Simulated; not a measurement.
# AlAs monolayer: modes against uniaxial strain along the armchair direction, normal to a, with the width clamped, part 3 of 3

Aim: how do the optical modes of AlAs monolayer shift and split under this strain?

DFT PBEsol, scalar-relativistic, plane waves, PAW; PAW set soft_1.

So far, highest optical mode at the zone centre (no LO-TO term) (cm⁻¹): step 4 (zone-centre response at rest) 412; step 6 (strain 5 %) 389.

### Step 8. Modes of this member: uniaxial strain of -3 % along the armchair direction, normal to a, with the width clamped

The zone-centre modes follow for uniaxial strain of -3 % along the armchair direction, normal to a, with the width clamped.

The input, input.yaml:

```yaml
crystal:
  lattice:
    - [4.0264185226, 0.0, 0.0]
    - [-2.0132092613, 3.382371305, 0.0]
    - [0.0, 0.0, 24.7]
  atoms:
    - { symbol: Al, position: [0.3313839455, 0.662767891, 0.4150664358] }
    - { symbol: As, position: [0.6686160545, 0.337232109, 0.3946501634] }
  periodic: [true, true, false]
kpoints:
  mp_grid: { grid: [9, 9, 1] }
hamiltonian:
  xc: pbesol
  pseudopotentials: { kind: paw, paw: { folder: soft_1 }, xc_functional: pbe }
scf:
  occupations: { method: fixed }
output:
  eigenvalues: true
phonons:
  method: dfpt
```

The run is started by

```console
dft run input.yaml --threads 4 --pin off --max-ram 16384MiB --backend cpu --events-out ev --progress --plain --runs-dir out
```

Numbers of over 12 decimals in the logs are rounded to 6 here.

Log:

```text
[...]
Crystal: 2 atoms, lattice volume = 336.385 Å³
Basis set: ecut = 420 eV, 6627 PW (Γ), exchange–correlation on 54×54×360 points (8 copies of the dense FFT grid, shifted against one another)
Bands: 13, of which v1, the nominal top of the filled ones, is band 9 counted from 1 (8 counted from 0)
Symmetry: 2 space group operations
k-points: 25 of 81 (time reversal used)
[...]
k-point 2: bands = [... 5 lower, -15.8108, -8.0881, -6.7710, -6.3493, -2.4212, -1.4927 (-1.4927°), 0.1869, 0.4707]
  k-point 24: bands = [... 5 lower, -15.2317, -9.6530, -7.5738, -5.9866, -2.4347, 0.0039 (0.0039°), 0.1318, 0.9998]
  ° read free of the cell's end (the report's vacuum.weakly_bound_levels)
[...]
ASR residual: 1.365e-4 → 0.000e0 eV/Å²; symmetrization residual: 3.545e-6 eV/Å²
  ASR residual per site (eV/Å²): 3.75e-5 1.36e-4
  Γ frequencies (cm⁻¹): 0.00 0.00 0.00 154.07 424.17 424.23
[...]
[key lines of the parts left out:]
SCF converged after 10 iterations
Free energy (F): -5337.274273 eV
Fermi energy:    -5.250727 eV
```

Run time: 23 s. Hardware: 4 threads of Arm Neoverse V1, shared host; peak memory 0.88 GiB; 84 s of CPU time.

This step gave:

| Item | Value |
| --- | --- |
| sum-rule residual before enforcement | 1.36e-4 eV/Å² |
| highest optical mode at the zone centre (no LO-TO term) | 424.2 cm⁻¹ |
| lowest optical zone-centre mode | 154.1 cm⁻¹ |

Without the LO-TO term. Patterns of degenerate modes are one choice out of their space. Modes at Γ, with each element's share of the kinetic energy:

```
mode  frequency (cm⁻¹)  symmetry  Al %  As %
   1               0.0  acoustic    26    74
   2               0.0  acoustic    26    74
   3               0.0  acoustic    26    74
   4             154.1        A'    74    26
   5             424.2        A'    74    26
   6             424.2       A''    74    26
```

Displacements in mode 4 (154.1 cm⁻¹), the largest set to 1:
```
Al1  0.00  0.01  1.00
As2  0.00  0.00 -0.36
```

Displacements in mode 5 (424.2 cm⁻¹), the largest set to 1:
```
Al1  0.00  1.00 -0.01
As2  0.00 -0.36  0.00
```

The lowest optical mode is real, 154 cm⁻¹, and the highest lies at 424.2 cm⁻¹.

Between step 4 and this run (strain -3 %) the value for the highest optical mode at the zone centre (no LO-TO term) moves from 412 cm⁻¹ to 424 cm⁻¹ (+3 %).

### Step 9. The series together

The members are set side by side, also those not shown above.

Energies are extrapolated to zero smearing, and E0 is that at rest; the cell is clamped and the atoms are relaxed. State of the crystal along the series:

```
strain (%)  E - E0 (meV/atom)  gap on mesh (eV)
        -3              10.42             2.096
        -2              4.629             2.014
        -1              1.159             1.913
         0                  0             1.803
         1              1.147             1.684
         2              4.584             1.558
         3              10.29             1.428
         4              18.24             1.295
         5               28.4              1.16
```

Optical modes are counted from below at rest and tracked from member to member by their patterns, and modes that stay within 0.3 cm⁻¹ of each other stand once; labels, where given, are those at rest, then, where named, those of the strained cell; the cell is clamped and the atoms are relaxed. Optical modes along the series:

```
strain (%)  optical mode 1 A1 to A' (cm⁻¹)  optical mode 2 E to A' single part (cm⁻¹)  optical mode 3 E to A'' single part (cm⁻¹)
        -3                           154.1                                      424.2                                       424.2
        -2                           145.9                                      420.8                                       420.5
        -1                           137.6                                        417                                       416.6
         0                           129.9                                      412.3                                       412.3
         1                           122.3                                      407.1                                         408
         2                           114.7                                      401.4                                       403.5
         3                           107.7                                        395                                       398.8
         4                           101.2                                      387.9                                       393.9
         5                           95.45                                      380.2                                       388.9
```

Value and slope at zero strain of a cubic (a lower polynomial where under five rows exist) through the rows within 2 % of rest. Slopes at rest:

```
                               mode  frequency (cm⁻¹)  shift per percent of strain (cm⁻¹)
            optical mode 1 A1 to A'             129.9                               -7.62
 optical mode 2 E to A' single part             412.3                               -4.95
optical mode 3 E to A'' single part             412.4                               -4.33
```

### Step 10. Outcome

- members: 9
- highest optical mode at the zone centre (no LO-TO term), at rest: 412.3 cm⁻¹
- optical mode 1 A1 to A', shift per percent: -7.62 cm⁻¹
- optical mode 2 E to A' single part, shift per percent: -4.95 cm⁻¹
- optical mode 3 E to A'' single part, shift per percent: -4.33 cm⁻¹

In words: The strain lowers the symmetry: the level at 412.3 cm⁻¹ splits, into 380.2 and 388.9 cm⁻¹ at +5 %. The fastest shift in the table of slopes is -7.6 cm⁻¹ for each percent (optical mode 1 A1 to A'). The width is clamped, so the contraction across the strain that a free sheet shows is left out. These are harmonic frequencies at zero temperature: anharmonic shifts, linewidths and thermal expansion are left out. The starting cell was built on a prototype and not taken from a measurement. The PAW files were made for PBE; the program adapts parts of them to the functional of the run, but their partial waves stay those of PBE, an approximation that was not tested in this session. Only the zone centre was solved, so an instability at another wavevector cannot show here. In a sheet the LO-TO splitting vanishes at the zone centre, so no such term is missing here.

[Logs are printed without paths, hosts, clocks, repeated set-up lines and the standing remarks that a program may print on its own settings, such as how far it seeks lower states.]

[Hosts, paths, dates, database ids (printed as entryN), source tags and the programs' standing remarks are cut or masked in the printed files.]
